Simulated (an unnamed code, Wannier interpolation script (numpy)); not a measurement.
# 1T ReFI monolayer: intrinsic Hall effects, part 2 of 2

How large a transverse current does the Berry curvature of 1T ReFI monolayer drive, and how does it follow the filling?

unnamed code; PBE, plane waves, spinors with spin–orbit coupling; Wannier interpolation.

So far. Step 5 (Topological invariants): A finite Chern number means a quantised Hall conductance where the Fermi energy lies in the gap. But these bands overlap the next ones in energy by 0.42 eV, so the system conducts: the index belongs to the lowest 29 bands, and no quantised response follows. Step 6 (The Wannier set): The run wrote the overlaps, projections and energies for the next step.

### 7. Sums over the zone

Level of this step: Wannier interpolation of PBE plane-wave DFT on spinors with spin-orbit coupling, norm-conserving fully relativistic potentials; rigid bands, intrinsic parts; majority spin along the axis (Wannier interpolation script (numpy)).

Now the model is summed over the zone. Several meshes show the convergence; the finer ones use the symmetry of the state to skip equivalent points.

A script picks the subspace from the projections, lowers the spread by a short descent, and takes spin and orbital operators from the orthonormalised projections. Pairs of states closer than 0.02 eV are damped in the spin and orbital sums (the key broadening serves the optics alone). Meshes are rounded to multiples of the Wannier mesh, and the results are averaged over the point group, which imposes its zeros and equalities. The tops of the windows are set anew from the energies on the Wannier mesh. The cell holds 15.9 Å along the normal, vacuum included. Logs give S/cm of that cell; tables and results give the sheet's conductance, and components with a current or field along the normal have no meaning. The axis is that of the majority spin, which the programs print as a positive magnetization.

File berry.in:

```
seed = w
model = projections
fermi_energy = 0.65447
temperature = 300
threads = 4
electrons = 21
moments = -0.000 0.000 0.592  0.000 -0.000 0.049  0.000 0.000 0.011
meshes = 52 52 1  108 108 1  164 164 1
reduce_mesh = true
outer_window = -23.16 10.27
frozen_window = -23.16 2.90
subspace_iterations = 15
spread_steps = 150
start = atomic
broadening = 0.1
plane = -0.5 -0.5 -0.0  1 0 0  0 1 0
plane_points = 61
node_window = 0.2
node_mesh = 14
tight_binding_limit = true
bands_file = bands.tsv
path = 0 0 0  0.5 0 0  0.33333333 0.33333333 0  0 0 0
check_window = 1.5
```

Started as:

```
> python berry.py berry.in
```

Output:

```text
Wannier interpolation of Berry-phase quantities

 bands 56, functions 28, k-points 16 (4 4 1), neighbours 8
 states in the outer window: 44 to 47; frozen: 26 to 26
 subspace: Omega_I = 32.1532 A^2 after 15 iterations; least singular value of the projections 4.73e-01; spread descent 150 steps; share on the trial orbitals 0.9786
 total spread 38.1498 A^2
   n      centre (A)                     spread (A^2)
   1    0.0001    0.0017    8.7365     2.6215
   2    0.0001   -0.0004    8.7164     2.7720
   3    0.0006   -0.0465    7.9405     1.6155
   4    0.0006   -0.0532    7.9145     1.7253
   5   -0.0009    0.0487    8.0096     1.5457
   6   -0.0006    0.0523    8.0000     1.6028
[...]
sums are averaged over 6 operations of the point group (3 with time reversal)
 Fermi level of the model for 21 electrons at 300 K: 0.6564 eV (+2 meV from the typed one)

 bands on the path within 1.5 eV of the Fermi level: miss against the run's own, r.m.s. 17.0 meV, largest 89 meV (670 levels)
 model ready after 3 s

 anomalous Hall conductivity at the Fermi level (S/cm)
   mesh            T = 0: yz          zx          xy    |  T: yz          zx          xy       seconds   points summed
   52   52    1          0.0         0.0      -244.8  |         0.0         0.0      -234.8       1.0      2704
  108  108    1          0.0         0.0      -237.6  |         0.0         0.0      -230.2       0.9      2176
  164  164    1          0.0         0.0      -239.9  |         0.0         0.0      -232.6       1.8      4816
 mesh 52 52 1: spin Hall z:xy x:yz y:zx    -130.2      -9.8     -15.3; orbital    -137.8     -73.4      37.6; Nernst   0.000   0.000  -0.754
 mesh 108 108 1: spin Hall z:xy x:yz y:zx    -127.3      -9.8     -15.5; orbital    -149.1     -73.3      35.5; Nernst   0.000   0.000  -0.717
 mesh 164 164 1: spin Hall z:xy x:yz y:zx    -127.4      -9.8     -15.5; orbital    -149.5     -73.3      35.6; Nernst   0.000   0.000  -0.764
 without the off-diagonal position elements, mesh 108 108 1, at T:         0.0         0.0      -225.3
 largest part removed by the averaging on the shifted mesh 52 52 1 (noise of model and mesh): ahc 0, shc 14, ohc 24

 at the Fermi level, T = 300 K: states below 21.000, density of states 2.628 /eV a cell
 anomalous Nernst conductivity yz zx xy (A/(m K)):     0.000     0.000    -0.764
 plasma energies xx yy zz (eV):    1.270    1.270    0.000
 spin moment of the model (muB):    0.000    0.000    0.840
 orbital moment about the atoms (muB):   0.0000   0.0000   0.2194
 spin Hall conductivity ((hbar/e) S/cm); rows current, columns field
   x       -11.2        0.0        0.0
             0.0       11.2       -9.8
             0.0       15.5        0.0
   y         0.0       11.2        9.8
            11.2        0.0        0.0
           -15.5        0.0        0.0
   z         0.0     -127.4        0.0
           127.4        0.0        0.0
             0.0        0.0        0.0
 orbital (atom-centred) Hall conductivity ((hbar/e) S/cm); rows current, columns field
   x        46.3        0.0        0.0
             0.0      -46.3      -73.3
             0.0      -35.6        0.0
   y         0.0      -46.3       73.3
           -46.3        0.0        0.0
            35.6        0.0        0.0
   z         0.0     -149.5        0.0
           149.5        0.0        0.0
             0.0        0.0        0.0
 Berry curvature dipole D_ab:   0.0000  -0.0026   0.0000   0.0026   0.0000   0.0000   0.0000   0.0000   0.0000

[...]
curvature map on 61 x 61 points: largest |Omega| x y z (A^2)        1.5        1.6       63.7

 touching points of neighbouring bands within 0.2 eV: 0 found (0 s; the search isn't exhaustive)
    k (fractional)              lower band  E-EF (eV)  Chern number

 done after 9 s
```

The job ended after 9.2 s (4 threads of Arm Neoverse V2, shared host; peak memory 0.12 GiB).

The model follows the run's bands within 1.5 eV of the Fermi energy to 17 meV r.m.s. and 89 meV at worst, inside the 50 and 400 meV that were set as limits.

Wannier model against the run's bands. Electronic bands along the path, in eV, zero at the Fermi level of the self-consistent run; # counts the bands kept:

```csv
point,#10,#11,#12,#13,#14,#15,#16,#17
Γ,-1.36,-1.16,-0.90,-0.61,-0.30,1.46,1.59,1.97
0.47 of the way,-1.17,-0.93,-0.67,-0.24,0.00,0.91,1.29,1.90
M,-1.36,-0.56,-0.29,0.16,0.43,1.39,1.67,1.93
0.47 of the way,-0.93,-0.72,-0.45,-0.02,0.55,1.22,1.29,2.01
K,-0.93,-0.91,-0.32,-0.06,0.29,0.95,1.09,2.28
0.53 of the way,-1.17,-0.68,-0.58,-0.34,0.07,1.00,1.48,1.56
Γ,-1.36,-1.16,-0.90,-0.61,-0.30,1.46,1.59,1.97
```

The same for DFT:

```
point    #10    #11    #12    #13    #14   #15   #16   #17
    Γ  -1.36  -1.16  -0.90  -0.61  -0.30  1.46  1.59  1.97
    M  -1.36  -0.56  -0.29   0.16   0.43  1.39  1.67  1.93
    K  -0.94  -0.93  -0.32  -0.10   0.26  0.97  1.09  2.45
    Γ  -1.36  -1.16  -0.90  -0.61  -0.30  1.46  1.59  1.97
```

On the meshes from coarse to fine the Hall conductance at 300 K reads -0.966, -0.947 and -0.957 e²/h. The last step changes it by about 1 %, so at the Fermi energy the sum has settled for this model.

On the meshes from coarse to fine the spin Hall component z:xy at 300 K reads -0.536, -0.524 and -0.524 (hbar/e) e²/h. The last step changes it by under 1 %, so at the Fermi energy the sum has settled for this model.

T = 300 K, mesh [164, 164, 1]. Table of anomalous Hall conductivity, xy by shift of the Fermi energy, zero at the neutral filling:

shift of the Fermi energy (eV), anomalous Hall conductivity, xy (e²/h) and a bar from the least value:
```
    -1.50       0.12 #########################
    -1.35       0.22 ##########################
    -1.20      -1.09 ######
    -1.05      -0.67 ############
    -0.95      -0.26 ###################
    -0.80      -0.84 #########
    -0.65      -0.85 #########
    -0.50      -1.44 
    -0.35      -0.09 ######################
    -0.20      -0.66 ############
    -0.05      -1.11 #####
     0.00      -0.96 ########
     0.05      -0.69 ############
     0.20       0.04 #######################
     0.35       0.07 ########################
     0.50       0.07 ########################
     0.65       0.00 #######################
     0.80       0.00 #######################
     0.95       0.08 ########################
     1.05      -0.15 ####################
     1.20      -0.18 ####################
     1.35       0.26 ###########################
     1.50       0.44 ##############################
```

T = 300 K, mesh [164, 164, 1]. Anomalous Nernst conductivity, xy against shift of the Fermi energy, zero at the neutral filling:

| shift of the Fermi energy (eV) | anomalous Nernst conductivity, xy (nA/K) |
| --- | --- |
| -1.50 | -0.282 |
| -1.35 | 0.937 |
| -1.20 | 2.46 |
| -1.05 | -3.36 |
| -0.95 | 0.516 |
| -0.80 | 1.34 |
| -0.65 | 0.62 |
| -0.50 | -0.422 |
| -0.35 | -1.38 |
| -0.20 | 1.20 |
| -0.05 | -0.26 |
| 0.00 | -1.22 |
| 0.05 | -1.63 |
| 0.20 | -0.333 |
| 0.35 | -0.153 |
| 0.50 | 0.188 |
| 0.65 | 0.021 |
| 0.80 | -0.027 |
| 0.95 | -0.234 |
| 1.05 | 1.57 |
| 1.20 | -0.893 |
| 1.35 | -1.35 |
| 1.50 | 0.58 |

Bands and moments of 0 K. Table of anomalous Nernst conductivity, xy by T:

| T (K) | anomalous Nernst conductivity, xy (nA/K) |
| --- | --- |
| 50 | -0.231 |
| 100 | -0.472 |
| 150 | -0.722 |
| 200 | -0.932 |
| 300 | -1.22 |
| 400 | -1.38 |
| 500 | -1.46 |

T = 300 K, mesh [164, 164, 1]. The spin Hall conductivity, z:xy by shift of the Fermi energy, zero at the neutral filling:

| shift of the Fermi energy (eV) | spin Hall conductivity, z:xy ((hbar/e) e²/h) |
| --- | --- |
| -1.50 | -0.038 |
| -1.40 | -0.094 |
| -1.30 | 0.044 |
| -1.20 | 0.476 |
| -1.10 | 0.646 |
| -1.00 | -0.125 |
| -0.90 | -0.541 |
| -0.80 | -0.83 |
| -0.65 | -0.402 |
| -0.55 | -0.067 |
| -0.45 | -0.096 |
| -0.35 | -0.326 |
| -0.25 | -0.498 |
| -0.15 | -0.683 |
| -0.05 | -0.667 |
| 0.00 | -0.524 |
| 0.05 | -0.361 |
| 0.15 | -0.002 |
| 0.25 | 0.057 |
| 0.35 | 0.002 |
| 0.45 | -0.01 |
| 0.55 | -0.038 |
| 0.65 | -0.051 |
| 0.80 | -0.051 |
| 0.90 | -0.052 |
| 1.00 | -0.08 |
| 1.10 | 0.12 |
| 1.20 | 0.324 |
| 1.30 | 0.383 |
| 1.40 | 0.6 |
| 1.50 | 0.513 |

The orbital current is built from atom-centred L of all projected shells; its size, and at times its sign, hang on that choice and on the model.

T = 300 K, mesh [164, 164, 1]. Orbital Hall conductivity, z:xy against shift of the Fermi energy, zero at the neutral filling:

```csv
shift of the Fermi energy (eV),"orbital Hall conductivity, z:xy ((hbar/e) e²/h)"
-1.50,-0.551
-1.35,-0.484
-1.20,-1.44
-1.05,-0.885
-0.95,0.721
-0.80,-0.193
-0.65,-0.377
-0.50,-0.723
-0.35,-1.42
-0.20,-0.993
-0.05,-0.97
0.00,-0.615
0.05,-0.424
0.20,-0.542
0.35,-0.102
0.50,0.18
0.65,0.177
0.80,0.181
0.95,0.351
1.05,0.804
1.20,1.18
1.35,1.65
1.50,2.51
```

Sign(Ω) log10(1 + |Ω|/Å²), Ω along z of the filled states over k along [1.0, 0.0, 0.0] and k along [0.0, 1.0, 0.0].

Ten even steps from '0' (-1.21) to '9' (1.52), each cell a mean:
```
554422333223455565556666655565
555543334333455555545677765556
555544444444445555445788876555
555545544444455555456689998765
666678765444457886666678998766
666779976544457898766667788776
667778844444444458777766666666
566777744444444444677766555555
555678644444444444457776555555
555579844444444444444897555555
555569964444444444444499645555
555556776444444444444577654555
444554555544444444444455544454
211233444444444444444444443333
100012344433444444444444444332
211311334433455444444555444443
322332233333457644444476544444
322333322233457997666898654333
211333330112345687777788654432
201433332002455555677776555554
420001220001355555566766555555
543212232112355555556666555555
```
Columns: k along [1.0, 0.0, 0.0] from -0.5 to 0.5; rows upwards: k along [0.0, 1.0, 0.0] from -0.5 to 0.5.

### 8. Another try

One choice of the model is changed to see whether the results hang on it: another start of the spread descent.

File berry.in:

```
seed = w
model = projections
fermi_energy = 0.65447
temperature = 300
threads = 4
electrons = 21
moments = -0.000 0.000 0.592  0.000 -0.000 0.049  0.000 0.000 0.011
meshes = 52 52 1  108 108 1
reduce_mesh = true
outer_window = -23.16 10.27
frozen_window = -23.16 2.90
subspace_iterations = 15
spread_steps = 150
broadening = 0.1
start = sp3
bands_file = bands.tsv
path = 0 0 0  0.5 0 0  0.33333333 0.33333333 0  0 0 0
check_window = 1.5
```

Started as:

```
> python berry.py berry.in
```

Output:

```text
Wannier interpolation of Berry-phase quantities

 bands 56, functions 28, k-points 16 (4 4 1), neighbours 8
 states in the outer window: 44 to 47; frozen: 26 to 26
 subspace: Omega_I = 32.1532 A^2 after 15 iterations; least singular value of the projections 4.73e-01; spread descent 150 steps; share on the trial orbitals 0.9786
 total spread 38.0560 A^2
   n      centre (A)                     spread (A^2)
   1   -0.0001    0.0006    8.7367     2.6028
   2    0.0002    0.0002    8.7164     2.7543
   3   -0.0632   -0.0363    7.9511     1.5771
   4   -0.0762   -0.0425    7.9336     1.6704
   5    0.0159    0.0512    8.0027     1.5622
   6    0.0112    0.0550    7.9916     1.6218
[...]
sums are averaged over 6 operations of the point group (3 with time reversal)
 Fermi level of the model for 21 electrons at 300 K: 0.6602 eV (+6 meV from the typed one)

 bands on the path within 1.5 eV of the Fermi level: miss against the run's own, r.m.s. 17.5 meV, largest 91 meV (671 levels)
 model ready after 2 s

 anomalous Hall conductivity at the Fermi level (S/cm)
   mesh            T = 0: yz          zx          xy    |  T: yz          zx          xy       seconds   points summed
   52   52    1          0.0         0.0      -213.3  |         0.0         0.0      -188.8       1.0      2704
  108  108    1          0.0         0.0      -251.5  |         0.0         0.0      -238.8       0.8      2176
 mesh 52 52 1: spin Hall z:xy x:yz y:zx    -127.9      -9.8     -15.5; orbital    -187.1     -74.7      37.6; Nernst   0.000   0.000  -0.413
 mesh 108 108 1: spin Hall z:xy x:yz y:zx    -126.5      -9.8     -15.5; orbital    -124.9     -74.6      38.3; Nernst   0.000   0.000  -0.786
 largest part removed by the averaging on the shifted mesh 52 52 1 (noise of model and mesh): ahc 0, shc 18, ohc 19

 at the Fermi level, T = 300 K: states below 20.999, density of states 2.610 /eV a cell
 anomalous Nernst conductivity yz zx xy (A/(m K)):     0.000     0.000    -0.786
 plasma energies xx yy zz (eV):    1.285    1.285    0.000
 spin moment of the model (muB):    0.000    0.000    0.840
 orbital moment about the atoms (muB):   0.0000   0.0000   0.2173
 spin Hall conductivity ((hbar/e) S/cm); rows current, columns field
   x       -13.0        0.0        0.0
             0.0       13.0       -9.8
             0.0       15.5        0.0
   y         0.0       13.0        9.8
            13.0        0.0        0.0
           -15.5        0.0        0.0
   z         0.0     -126.5        0.0
           126.5        0.0        0.0
             0.0        0.0        0.0
 orbital (atom-centred) Hall conductivity ((hbar/e) S/cm); rows current, columns field
   x        44.4        0.0        0.0
             0.0      -44.4      -74.6
             0.0      -38.3        0.0
   y         0.0      -44.4       74.6
           -44.4        0.0        0.0
            38.3        0.0        0.0
   z         0.0     -124.9        0.0
           124.9        0.0        0.0
             0.0        0.0        0.0
 Berry curvature dipole D_ab:   0.0000  -0.0027   0.0000   0.0027   0.0000   0.0000   0.0000   0.0000   0.0000

[...]
done after 4 s
```

Elapsed: 4.4 s, on 4 threads; peak memory 0.1 GiB; 9.8 s of CPU time.

Read from the output:

- gauge-invariant spread: 32.15 Å²
- miss along the path near the Fermi energy, r.m.s.: 0.01747 eV
- miss along the path near the Fermi energy, largest: 0.09106 eV
- total spread: 38.06 Å²

On the same mesh the Hall value goes from -0.947 to -0.983 e²/h, a change of 3.8 %, so on this mesh it hardly hangs on this choice. The Nernst value goes from -1.1 to -1.3 nA/K.

### 9. Another try

One choice of the model is changed to see whether the results hang on it: a narrow outer window.

Edit berry.in of step 8 so:

```diff
@@ -9,3 +9,2 @@
 reduce_mesh = true
-outer_window = -23.16 10.27
 frozen_window = -23.16 2.90
@@ -13,4 +12,5 @@
 spread_steps = 150
+start = atomic
 broadening = 0.1
-start = sp3
+outer_window = -23.16 4.93
 bands_file = bands.tsv
```

Started as:

```
> python berry.py berry.in
```

Output:

```text
Wannier interpolation of Berry-phase quantities

 bands 56, functions 28, k-points 16 (4 4 1), neighbours 8
 states in the outer window: 28 to 32; frozen: 26 to 26
 subspace: Omega_I = 35.8116 A^2 after 7 iterations; least singular value of the projections 3.82e-01; spread descent 150 steps; share on the trial orbitals 0.9986
 total spread 45.2767 A^2
   n      centre (A)                     spread (A^2)
   1    0.0006   -0.0163    8.2501     4.9549
   2    0.0116   -0.0011    7.5713     6.9628
   3    0.0001   -0.0089    7.9865     1.4560
   4    0.0003    0.0020    8.0313     1.5934
   5    0.0001    0.0532    7.9983     1.5561
   6    0.0009    0.0580    7.9811     1.7217
[...]
sums are averaged over 6 operations of the point group (3 with time reversal)
 Fermi level of the model for 21 electrons at 300 K: 0.6487 eV (-6 meV from the typed one)

 bands on the path within 1.5 eV of the Fermi level: miss against the run's own, r.m.s. 28.7 meV, largest 111 meV (665 levels)
 model ready after 2 s

 anomalous Hall conductivity at the Fermi level (S/cm)
   mesh            T = 0: yz          zx          xy    |  T: yz          zx          xy       seconds   points summed
   52   52    1          0.0         0.0      -183.7  |         0.0         0.0      -176.3       1.0      2704
  108  108    1          0.0         0.0      -159.0  |         0.0         0.0      -168.6       0.8      2176
 mesh 52 52 1: spin Hall z:xy x:yz y:zx    -107.7      -9.9     -13.1; orbital    -197.5     -63.3      48.7; Nernst   0.000   0.000  -0.545
 mesh 108 108 1: spin Hall z:xy x:yz y:zx    -107.8      -9.9     -12.8; orbital    -192.3     -63.5      54.1; Nernst   0.000   0.000  -0.735
 largest part removed by the averaging on the shifted mesh 52 52 1 (noise of model and mesh): ahc 0, shc 26, ohc 57

 at the Fermi level, T = 300 K: states below 21.001, density of states 2.609 /eV a cell
 anomalous Nernst conductivity yz zx xy (A/(m K)):     0.000     0.000    -0.735
 plasma energies xx yy zz (eV):    1.252    1.252    0.000
 spin moment of the model (muB):    0.000    0.000    0.821
 orbital moment about the atoms (muB):   0.0000   0.0000   0.2183
 spin Hall conductivity ((hbar/e) S/cm); rows current, columns field
   x        -6.0        0.0        0.0
             0.0        6.0       -9.9
             0.0       12.8        0.0
   y         0.0        6.0        9.9
             6.0        0.0        0.0
           -12.8        0.0        0.0
   z         0.0     -107.8        0.0
           107.8        0.0        0.0
             0.0        0.0        0.0
 orbital (atom-centred) Hall conductivity ((hbar/e) S/cm); rows current, columns field
   x        58.8        0.0        0.0
             0.0      -58.8      -63.5
             0.0      -54.1        0.0
   y         0.0      -58.8       63.5
           -58.8        0.0        0.0
            54.1        0.0        0.0
   z         0.0     -192.3        0.0
           192.3        0.0        0.0
             0.0        0.0        0.0
 Berry curvature dipole D_ab:   0.0000  -0.0018   0.0000   0.0018   0.0000   0.0000   0.0000   0.0000   0.0000

[...]
done after 4 s
```

Wall time 4.6 s (4 threads); peak memory 0.1 GiB.

Numbers from this step:

```
gauge-invariant spread                             : 35.81 Å²
miss along the path near the Fermi energy, r.m.s.  : 0.02866 eV
miss along the path near the Fermi energy, largest : 0.1112 eV
total spread                                       : 45.28 Å²
```

On the same mesh the Hall value goes from -0.947 to -0.694 e²/h, a change of 27 %, so this choice matters. The Nernst value goes from -1.1 to -1.2 nA/K.

### 10. Outcome

```
state                                                     : ferromagnetic
anomalous Hall conductivity at 300 K, σ_xy                : -0.957 e²/h
anomalous Nernst conductivity at 300 K, α_xy              : -1.22 nA/K
spin Hall conductivity z:xy (spin:current,field) at 300 K : -0.524 (hbar/e) e²/h
Wannier functions                                         : 28, miss along the path 17 meV r.m.s. near the Fermi energy
direct gap above the lowest 29 bands                      : open
Chern numbers of the planes                               : 2
```

**Reading.** At 300 K the intrinsic Hall conductivity of the sheet is -0.957 e²/h (in doubt, see below). The spin Hall conductivity z:xy is -0.524 (hbar/e) e²/h. Within ±1.0 eV this spin Hall component is largest in size, about -0.83, with the Fermi energy shifted by -0.80 eV; away from zero shift the mesh wasn't checked. A finite Chern number means a quantised Hall conductance where the Fermi energy lies in the gap. But these bands overlap the next ones in energy by 0.42 eV, so the system conducts: the index belongs to the lowest 29 bands, and no quantised response follows. A mesh can miss a narrow touching and give a false number, so a finite value wants a check on a finer mesh. Semilocal functionals can invert narrow gaps falsely. In doubt: the Hall value (on a common mesh another Wannier model of this state gives -0.694 against -0.947 for one component). A shift of the Fermi energy by ±0.1 eV moves the largest component between -1.11 and -0.375 e²/h, so doping, disorder or another functional can change it much. The curvature on the map reaches about 64 Å². In the results only the spin Hall component with the spin along the moments is given; where spin–orbit splittings are small, it also hangs on the damping of close pairs (0.02 eV here). Only the intrinsic part is computed; wherever there are carriers, scattering adds side-jump and skew parts of either sign. The typed magnetic state was kept; it was not shown to be the lowest, and a real sample may order otherwise. Without a Hubbard U, semilocal functionals describe the d shells of such compounds poorly.

[Logs and program files are shortened in this print: banners, set-up blocks, solver, clock and traceback lines can be left out without a mark of their own.]

[Logs are printed without paths, hosts, clocks, repeated set-up lines and the standing remarks that a program may print on its own settings, such as how far it seeks lower states.]

[Hosts, paths, dates, database ids (printed as entryN), source tags and the programs' standing remarks are cut or masked in the printed files.]

[Where a cell is said to come from a database of computed structures, the database is the Materials Project.]

[Lattice constants of own cells that a recipe calls measured were typed without a cited source.]
